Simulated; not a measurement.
# Simulated STM of Pb(100)-(2x1) missing row, part 2 of 3

Aim: Tersoff-Hamann images and vacuum spectra of Pb(100)-(2x1) missing row.

Plane-wave DFT, PBE, built-in PAW (the session's first sound run).

So far. Step 2 (Relaxation): The work function of the upper face is 4.01 eV.

## 3. Images and spectra

This step: plane-wave DFT, PBE, built-in PAW; Tersoff-Hamann images.

In the Tersoff-Hamann model the current follows the density of the states between the Fermi level and the bias, at the tip's place. That density is a faint tail, so the mesh is dense, empty bands are added and converged tightly, and narrow windows give the spectrum.

Contents of input.yaml:

```yaml
crystal:
  lattice:
    - [7.0003571337, 0.0, 0.0]
    - [0.0, 3.5001785669, 0.0]
    - [0.0, 0.0, 24.425]
  atoms:
    - { symbol: Pb, position: [0.25, 0.5, 0.3480040942] }
    - { symbol: Pb, position: [0.75, 0.5, 0.3480040942] }
    - { symbol: Pb, position: [0.0, 0.0, 0.4493346981] }
    - { symbol: Pb, position: [0.5, 0.0, 0.4493346981] }
    - { symbol: Pb, position: [0.2429275024, 0.5, 0.5590205372] }
    - { symbol: Pb, position: [0.7570724976, 0.5, 0.5590205372] }
    - { symbol: Pb, position: [0.0, 0.0, 0.6513453808] }
kpoints:
  mp_grid: { grid: [10, 18, 1] }
hamiltonian:
  xc: pbe
scf:
  occupations: { method: fermi_dirac, width: 0.05 }
  convergence: { dr2_threshold: 1.0e-09 }
  n_extra_bands: 17
efield:
  axis: 3
  dipole_correction: true
  ramp_position: 0.97
  ramp_width: 0.06
output:
  band_densities:
    - { e_range: [-0.3, 0] }
    - { e_range: [-1.0, 0] }
    - { e_range: [-2.0, 0] }
    - { e_range: [0, 0.3] }
    - { e_range: [0, 1.0] }
    - { e_range: [0, 2.0] }
    - { e_range: [-2.0, -1.8] }
    - { e_range: [-1.8, -1.6] }
    - { e_range: [-1.6, -1.4] }
    - { e_range: [-1.4, -1.2] }
    - { e_range: [-1.2, -1.0] }
    - { e_range: [-1.0, -0.8] }
    - { e_range: [-0.8, -0.6] }
    - { e_range: [-0.6, -0.4] }
    - { e_range: [-0.4, -0.2] }
    - { e_range: [-0.2, 0.0] }
    - { e_range: [0.0, 0.2] }
    - { e_range: [0.2, 0.4] }
    - { e_range: [0.4, 0.6] }
    - { e_range: [0.6, 0.8] }
    - { e_range: [0.8, 1.0] }
    - { e_range: [1.0, 1.2] }
    - { e_range: [1.2, 1.4] }
    - { e_range: [1.4, 1.6] }
    - { e_range: [1.6, 1.8] }
    - { e_range: [1.8, 2.0] }
  band_residual_tolerance: 0.0001
  dos: { projected: true, e_range: [-5, 4] }
  write_potential: true
  write_density: true
  volumetric_format: npy
```

Run with:

```sh
$ dft run input.yaml --threads 2 --pin off --max-ram 3072MiB --backend cpu --events-out ev --progress --plain --runs-dir out
```

Numbers of over 12 decimals in the logs are rounded to 6 here.

The log of the run:

```text
[...]
Crystal: 7 atoms, lattice volume = 598.474 Å³
Basis set: ecut = 420 eV, 11677 PW (Γ)
Bands: 66, of which v1, the nominal top of the filled ones, is band 49 counted from 1 (48 counted from 0)
Symmetry: 4 space group operations
[...]
k-points: 60 of 180
[...]
SCF iter   1: F=—  HF=-83343.827143 eV  |F-HF|=—  |Δ(HF+E_count)|=         —  Δρ=1.51e-3  dr2=2.29e-1  ethr=1.77e-3  p=-0.004 e·Å  D=-1.22e-3 V/Å  ΔV_dip=0.03 eV  dr2_dipole=9.19e-2  V_vac-E_F(+/−)=3.79/3.76 eV  ⟨swp⟩=7.1  Hψ=17158  notcnv=0  defer=213
[...]
SCF iter   9: F=-83343.816196 eV  HF=-83343.816196 eV  |F-HF|=1.75e-10  |Δ(HF+E_count)|=   3.51e-9  Δρ=2.10e-7  dr2=7.76e-10  ethr=1.02e-12  p=-0.019 e·Å  D=-5.70e-3 V/Å  ΔV_dip=0.14 eV  dr2_dipole=1.43e-11  V_vac-E_F(+/−)=4.01/3.87 eV  ⟨swp⟩=15.7  Hψ=23314  notcnv=0
SCF 1 converged in 9 iterations: F = -83343.816196 eV  dr2 = 7.76e-10
[...]
SCF converged after 9 iterations
Free energy (F): -83343.816196 eV
[...]
Internal energy: -83343.778719 eV  (E = F + TS)
E sigma→0 (E₀):  -83343.797458 eV
Entropy (-TS):   -0.037477 eV (-5.354 meV/atom)
Fermi energy:    1.308646 eV
Dipole field:    D = -0.005707 V/Å  (p = -0.018876 e·Å, saw-weighted, corrected)
Work function:   Φ+ = 4.0067 eV   Φ− = 3.8673 eV
[...]
--- Band table (eV; the first three rows and the last of 60) ---
  k-point 0: bands = [... 45 lower, -0.6540, 0.6203, 1.3769, 2.7526, 3.0126, 3.9995, 4.1439, 4.2224, ... 13 higher]
  k-point 1: bands = [... 45 lower, -0.6246, 0.6564, 1.3645, 2.7382, 3.0302, 3.7574, 3.8773, 4.2657, ... 13 higher]
  k-point 2: bands = [... 45 lower, -0.5402, 0.7616, 1.2687, 2.5757, 3.0362, 3.0700, 3.4322, 4.3362, ... 13 higher]
  k-point 59: bands = [... 45 lower, -0.9307, -0.3316, -0.2277, -0.1608, 2.4983, 2.5744, 2.6352, 2.7000, ... 13 higher]
--- Band densities, each state counted as filled ---
  window                                       electrons  max residual (eV)  cut levels
  e_range: [-0.3, 0]                            1.788889             3.8e-6           0
  e_range: [-1, 0]                              4.955556             3.8e-6           0
  e_range: [-2, 0]                              9.955556             3.8e-6           0
  e_range: [0, 0.3]                             0.600000             1.2e-5           0
  e_range: [0, 1]                               3.811111             3.3e-5           0
  e_range: [0, 2]                               9.000000             3.3e-5           0
  e_range: [-2, -1.8]                           1.100000             2.0e-6           0
  e_range: [-1.8, -1.6]                         1.466667             2.0e-6           0
  e_range: [-1.6, -1.4]                         0.866667             2.0e-6           0
  e_range: [-1.4, -1.2]                         0.900000             1.7e-6           0
  e_range: [-1.2, -1]                           0.666667             1.7e-6           0
  e_range: [-1, -0.8]                           0.911111             1.7e-6           0
  e_range: [-0.8, -0.6]                         0.833333             1.4e-6           0
  e_range: [-0.6, -0.4]                         0.977778             1.4e-6           0
  e_range: [-0.4, -0.2]                         0.855556             3.5e-6           0
  e_range: [-0.2, 0]                            1.377778             3.8e-6           0
  e_range: [0, 0.2]                             0.433333             1.2e-5           0
  e_range: [0.2, 0.4]                           0.455556             1.1e-5           0
  e_range: [0.4, 0.6]                           0.766667             3.3e-5           0
  e_range: [0.6, 0.8]                           0.911111             3.2e-5           0
  e_range: [0.8, 1]                             1.244444             3.3e-5           0
  e_range: [1, 1.2]                             0.800000             3.1e-5           0
  e_range: [1.2, 1.4]                           0.955556             2.4e-5           0
  e_range: [1.4, 1.6]                           1.022222             2.2e-5           0
  e_range: [1.6, 1.8]                           1.244444             3.2e-5           0
  e_range: [1.8, 2]                             1.166667             3.0e-5           0
```

The job ended after 4.8 min (2 threads of Arm Neoverse N1, shared host; peak memory 2.4 GiB).

In the SCF lines HF is the Harris–Foulkes energy and dr2 the Hartree energy of the density residual, in eV; the loop may stop once dr2 is under the threshold and the program's other checks hold. Hψ counts applications of the Hamiltonian.

This step gave:

* energy at zero smearing: -83343.7975 eV
* work function, upper face: 4.007 eV
* work function, lower face: 3.867 eV
* dipole along the normal: -0.01888 e·Å
* decay constant at -0.3 V: 1.093 Å⁻¹
* decay constant at -1 V: 1.128 Å⁻¹
* decay constant at -2 V: 1.152 Å⁻¹
* decay constant at +0.3 V: 1.005 Å⁻¹
* decay constant at +1 V: 1.019 Å⁻¹
* decay constant at +2 V: 0.8630 Å⁻¹
* step between the vacuum levels: 0.1394 eV

Tip height over the top atom over a1 and a2. Constant current at the density 5.286e-06 e/Å^3, sample bias +0.3 V.

Ten even steps from '0' (2.79 Å) to '9' (4.36 Å):
```
999988765321012356788999
999988765321012356788999
999988765320002356788999
999988765320002356788999
999988764320002346788999
999988764320002346788999
999987764310001346778999
999987764310001346778999
999987754310001345778999
999987754310001345778999
999987754310001345778999
999987754310001345778999
999987754310001345778999
999987754310001345778999
999987754310001345778999
999987764310001346778999
999987764310001346778999
999988764320002346788999
999988764320002346788999
999988765320002356788999
999988765320002356788999
999988765321012356788999
999988765321012356788999
999988765321012356788999
```
Columns: a1 from 0 to 0.958; rows upwards: a2 from 0 to 0.958.

Tip height over the top atom over a1 and a2. Constant current at the density 2.713e-05 e/Å^3, sample bias +1 V.

Ten even steps from '_' (3.13 Å) to '@' (4.32 Å):
```
@@@@@@@@%%####++==--..______..--==++####%%@@@@@@
@@@@@@@@%%##**++==--..______..--==++**##%%@@@@@@
@@@@@@@@%%##**++==--..______..--==++**##%%@@@@@@
@@@@@@@@%%##**++==--..______..--==++**##%%@@@@@@
@@@@@@@@%%##**++==--..______..--==++**##%%@@@@@@
@@@@@@@@%%##**++==--..______..--==++**##%%@@@@@@
@@@@@@@@%%##**++==--..______..--==++**##%%@@@@@@
@@@@@@@@%%##**++==--..______..--==++**##%%@@@@@@
@@@@@@@@%%##**++==::..______..::==++**##%%@@@@@@
@@@@@@@@%%##**++==::..______..::==++**##%%@@@@@@
@@@@@@@@%%##**++==::..______..::==++**##%%@@@@@@
@@@@@@@@%%##**++==::..______..::==++**##%%@@@@@@
@@@@@@@@%%##**++==::..______..::==++**##%%@@@@@@
@@@@@@@@%%##**++==::..______..::==++**##%%@@@@@@
@@@@@@@@%%##**++==::..______..::==++**##%%@@@@@@
@@@@@@@@%%##**++==--..______..--==++**##%%@@@@@@
@@@@@@@@%%##**++==--..______..--==++**##%%@@@@@@
@@@@@@@@%%##**++==--..______..--==++**##%%@@@@@@
@@@@@@@@%%##**++==--..______..--==++**##%%@@@@@@
@@@@@@@@%%##**++==--..______..--==++**##%%@@@@@@
@@@@@@@@%%##**++==--..______..--==++**##%%@@@@@@
@@@@@@@@%%##**++==--..______..--==++**##%%@@@@@@
@@@@@@@@%%####++==--..______..--==++####%%@@@@@@
@@@@@@@@%%####++==--..______..--==++####%%@@@@@@
```
Columns: a1 from 0 to 0.958; rows upwards: a2 from 0 to 0.958.

Tip height over the top atom over a1 and a2. Constant current at the density 1.475e-05 e/Å^3, sample bias -0.3 V.

Values in Å, 12 rows by 16 columns, each cell a mean:
```
4.35 4.32 4.23 4.12 3.92 3.71 3.39 3.15 3.05 3.21 3.52 3.76 4.01 4.15 4.28 4.33
4.34 4.31 4.22 4.11 3.91 3.69 3.38 3.14 3.04 3.19 3.51 3.75 3.99 4.14 4.27 4.32
4.32 4.29 4.20 4.09 3.89 3.67 3.36 3.12 3.02 3.18 3.49 3.73 3.98 4.12 4.25 4.30
4.30 4.27 4.18 4.07 3.86 3.65 3.34 3.10 3.00 3.15 3.47 3.71 3.95 4.10 4.23 4.28
4.28 4.26 4.17 4.05 3.84 3.63 3.32 3.08 2.99 3.14 3.45 3.69 3.94 4.08 4.21 4.27
4.28 4.25 4.16 4.04 3.84 3.62 3.31 3.07 2.98 3.13 3.44 3.68 3.93 4.07 4.20 4.26
4.28 4.25 4.16 4.04 3.84 3.62 3.31 3.08 2.98 3.13 3.44 3.68 3.93 4.08 4.20 4.26
4.29 4.26 4.17 4.06 3.85 3.64 3.33 3.09 2.99 3.14 3.46 3.70 3.94 4.09 4.22 4.27
4.31 4.28 4.19 4.08 3.87 3.66 3.35 3.11 3.01 3.16 3.48 3.72 3.96 4.11 4.24 4.29
4.33 4.30 4.21 4.10 3.90 3.68 3.37 3.13 3.03 3.19 3.50 3.74 3.99 4.13 4.26 4.31
4.35 4.32 4.23 4.11 3.91 3.70 3.39 3.15 3.05 3.20 3.52 3.76 4.00 4.15 4.27 4.33
4.35 4.32 4.24 4.12 3.92 3.71 3.40 3.15 3.05 3.21 3.53 3.77 4.01 4.15 4.28 4.33
```
Columns: a1 from 0 to 0.958; rows upwards: a2 from 0 to 0.958.

Tip height over the top atom over a1 and a2. Constant current at the density 3.486e-05 e/Å^3, sample bias -1 V.

Ten even steps from '_' (3.05 Å) to '@' (4.34 Å):
```
@@@@@@@@%%%%##**==--::______::--==**##%%%%@@@@@@
@@@@@@@@%%%%##**==--::______::--==**##%%%%@@@@@@
@@@@@@@@%%####**==--::______::--==**####%%@@@@@@
@@@@@@@@%%####++==--::______::--==++####%%@@@@@@
@@@@@@@@%%##**++==--..______..--==++**##%%@@@@@@
@@@@@@@@%%##**++==--..______..--==++**##%%@@@@@@
@@@@@@%%%%##**++==--..______..--==++**##%%%%@@@@
@@@@@@%%%%##**++==--..______..--==++**##%%%%@@@@
@@@@@@%%%%##**++==--..______..--==++**##%%%%@@@@
@@@@@@%%%%##**++==::..______..::==++**##%%%%@@@@
@@@@@@%%%%##**++==::..______..::==++**##%%%%@@@@
@@@@@@%%%%##**++==::..______..::==++**##%%%%@@@@
@@@@@@%%%%##**++==::..______..::==++**##%%%%@@@@
@@@@@@%%%%##**++==::..______..::==++**##%%%%@@@@
@@@@@@%%%%##**++==--..______..--==++**##%%%%@@@@
@@@@@@%%%%##**++==--..______..--==++**##%%%%@@@@
@@@@@@%%%%##**++==--..______..--==++**##%%%%@@@@
@@@@@@@@%%##**++==--..______..--==++**##%%@@@@@@
@@@@@@@@%%##**++==--..______..--==++**##%%@@@@@@
@@@@@@@@%%####++==--::______::--==++####%%@@@@@@
@@@@@@@@%%####**==--::______::--==**####%%@@@@@@
@@@@@@@@%%%%##**==--::______::--==**##%%%%@@@@@@
@@@@@@@@%%%%##**==--::______::--==**##%%%%@@@@@@
@@@@@@@@%%%%##**==--::______::--==**##%%%%@@@@@@
```
Columns: a1 from 0 to 0.958; rows upwards: a2 from 0 to 0.958.

Density over a1 and a2. Constant height 4 Å over the top atom, sample bias +0.3 V.

Ten even steps from '0' (0.11 × 1e-5 e/Å³) to '9' (1.16 × 1e-5 e/Å³):
```
998764321000000012346789
998764321000000012346789
998764321000000012346789
998764321000000012346789
998754321000000012345789
998754321000000012345789
998754321000000012345789
988754321000000012345788
988654321000000012345688
887654321000000012345678
887654321000000012345678
887654321000000012345678
887654321000000012345678
887654321000000012345678
988654321000000012345688
988754321000000012345788
998754321000000012345789
998754321000000012345789
998754321000000012345789
998764321000000012346789
998764321000000012346789
998764321000000012346789
998764321000000012346789
998764321000000012346789
```
Columns: a1 from 0 to 0.958; rows upwards: a2 from 0 to 0.958.

The local density of states 4 A over the top atom by energy, zero at the Fermi level; values in e/(Å³ eV):

| energy (eV) | mean over the cell | over Pb (atom 7) |
| --- | --- | --- |
| -1.90 | 7.1e-6 | 1.8e-5 |
| -1.70 | 8.5e-6 | 2.1e-5 |
| -1.50 | 4.6e-6 | 1.2e-5 |
| -1.30 | 4.4e-6 | 1.2e-5 |
| -1.10 | 4.8e-6 | 1.3e-5 |
| -0.90 | 2.3e-5 | 4.8e-5 |
| -0.70 | 2.6e-5 | 5.6e-5 |
| -0.50 | 3.4e-5 | 8.6e-5 |
| -0.30 | 2.8e-5 | 6.3e-5 |
| -0.10 | 6.3e-5 | 1.5e-4 |
| 0.10 | 2.5e-5 | 5.8e-5 |
| 0.30 | 2.4e-6 | 2.7e-6 |
| 0.50 | 1.9e-5 | 4.2e-5 |
| 0.70 | 5.4e-5 | 1.1e-4 |
| 0.90 | 3.5e-5 | 5.6e-5 |
| 1.10 | 8.1e-5 | 1.7e-4 |
| 1.30 | 1.1e-4 | 2.0e-4 |
| 1.50 | 2.1e-4 | 4.2e-4 |
| 1.70 | 2.6e-4 | 4.5e-4 |
| 1.90 | 1.7e-4 | 3.4e-4 |

States from -1 to 0 eV. Planar mean of the window's density against height over the top atom:

| height over the top atom (Å) | planar mean of the window's density (e/Å³) |
| --- | --- |
| 1.50 | 0.00695 |
| 1.75 | 0.00439 |
| 2.00 | 0.00269 |
| 2.25 | 0.00161 |
| 2.50 | 9.5e-4 |
| 2.75 | 5.6e-4 |
| 3.00 | 3.2e-4 |
| 3.25 | 1.9e-4 |
| 3.50 | 1.1e-4 |
| 3.75 | 6.1e-5 |
| 4.00 | 3.5e-5 |
| 4.25 | 2.0e-5 |
| 4.50 | 1.1e-5 |
| 4.75 | 6.3e-6 |
| 5.00 | 3.6e-6 |
| 5.25 | 2.0e-6 |
| 5.50 | 1.1e-6 |
| 5.75 | 6.3e-7 |
| 6.00 | 3.5e-7 |
| 6.25 | 2.0e-7 |
| 6.50 | 1.1e-7 |
| 6.75 | 6.2e-8 |
| 7.00 | 3.4e-8 |

Projected DOS per atom over height of the atomic layer and energy from the Fermi level. Layers: Pb2 Pb2 Pb2 Pb from below.

Ten even steps from '_' (0.00 states/eV) to '@' (1.08 states/eV), each cell a mean:
```
++**%%##
**%%@@%%
++####%%
##%%**%%
****++**
%%**++%%
##++==##
%%**++##
**--++==
++::==++
**--**@@
**==**@@
++==++==
######++
##@@##**
==##++::
--==--::
......__
________
________
________
________
```
Columns: height of the atomic layer (Å) from 8.5 to 15.9 (not evenly spaced); rows upwards: energy from the Fermi level (eV) from -4.97 to 3.92.

Band density in the ca plane at fractional y = 0.500, with atoms of Pb within 0.2 Å of it.

Ten even steps from '0' (0.00 × 1e-2 Å⁻³) to '9' (1.86 × 1e-2 Å⁻³), each cell a mean:
```
00000011123343221111246654444333322100000000
00000112345665321111368753344433321100000000
00000135544577531112489532244433211000000000
00001246447658632112597676244432110000000000
00001256489937632112597679244321100000000000
00001246457436532112477455354211000000000000
00000135532245432111246544553210000000000000
00000124554444321111123456542110000000000000
00000123445443211100001234432100000000000000
00000113444443211000001234432100000000000000
00000123454444321110012345532100000000000000
00000135542355321111235555643110000000000000
00001246434246532112367443454211000000000000
00001246489737532112587568344321100000000000
00001246469847632112597778244322110000000000
00000136534467532112598553144432211000000000
00000123555676421112479742344433221000000000
00000012234554321111257754444433321100000000
00000001112333221111245654444333322100000000
```
Columns run along c (16.0 Å, from fractional 0.20 to 0.86 of the cell), rows up along a (7.0 Å). Atoms in or near the plane, at fractional coordinates: Pb at (0.35, 0.25), Pb at (0.35, 0.75), Pb at (0.56, 0.24), Pb at (0.56, 0.76).

Band density in the ca plane at fractional y = 0.500, with atoms of Pb within 0.2 Å of it.

Ten steps, logarithmic in the rise over the least value, from '0' (0.000 Å⁻³) to '9' (0.051 Å⁻³), each cell a mean:
```
01123567788887766666788888888888776543210000
01134568888888776666789887788888776542110000
01234678887789876667899876688887765432100000
01235689889879887667899899678877665432100000
01235789899979987667899999778776554321000000
01235689889879887666899888787765543211000000
01234678887789877666789987877654432110000000
01234578888888877655678888876543321100000000
01134567888888776655556777766543211000000000
01124567888887776665555677765543211000000000
01234567888888776655567788776543221100000000
01234678988888877656789988876654322110000000
01235689878789887666899877787665432210000000
01235789899979887667899899778766543321000000
01235689899979887667899999678877654321100000
01235689888789877667899887688887765432100000
01234678888888876667899876788888776532110000
01124567888888776666788888888888776543110000
01123466778877766666778888888888776543210000
```
Columns run along c (16.0 Å, from fractional 0.20 to 0.86 of the cell), rows up along a (7.0 Å). Atoms in or near the plane, at fractional coordinates: Pb at (0.35, 0.25), Pb at (0.35, 0.75), Pb at (0.56, 0.24), Pb at (0.56, 0.76).

Band density in the ca plane at fractional y = 0.500, with atoms of Pb within 0.2 Å of it.

Ten steps, logarithmic in the rise over the least value, from '0' (0.00 × 1e-2 Å⁻³) to '9' (9.30 × 1e-2 Å⁻³), each cell a mean:
```
00123567888888877777888888888888876532100000
00124578899888877777888888888888776432100000
01134678988788877667898777888887765432100000
01234689889878877667898899788877654321000000
01235689899968877667898999788766543211000000
01234689889878877667899898888765432210000000
01134678987788877667789988887654322100000000
00124578899888877776788999876543211000000000
00123567888888877776677888776532211000000000
00123567888888877776677888776432210000000000
00123567889888877776778888876543211000000000
00134578988888877767789999887643321100000000
01134689888778877667899888887654332110000000
01235689899968877667898999788765443211000000
01235689899968877667898999788776554321000000
01134689988788877667898788788877665421100000
00124578998888877777889877888888765432100000
00123567889888877777888888888888876532100000
00123467888888877777788888888888876532100000
```
Columns run along c (16.0 Å, from fractional 0.20 to 0.86 of the cell), rows up along a (7.0 Å). Atoms in or near the plane, at fractional coordinates: Pb at (0.35, 0.25), Pb at (0.35, 0.75), Pb at (0.56, 0.24), Pb at (0.56, 0.76).

By hand: a state at energy E under a flat barrier decays with κ = 0.512 √(barrier in eV) Å⁻¹. For the window at +0.3 V the mean barrier is 4.01 − (+0.15) = 3.86 eV, so κ = 1.01 Å⁻¹ for states at the zone centre; the fit gives 1.00 Å⁻¹. The two agree.

Over the biases and setpoints the corrugation runs from 1.2 to 1.6 Å.

(Continued in part 3 of 3.)

[Logs are printed without paths, hosts, clocks, repeated set-up lines and the standing remarks that a program may print on its own settings, such as how far it seeks lower states.]

[Hosts, paths, dates, database ids (printed as entryN), source tags and the programs' standing remarks are cut or masked in the printed files.]
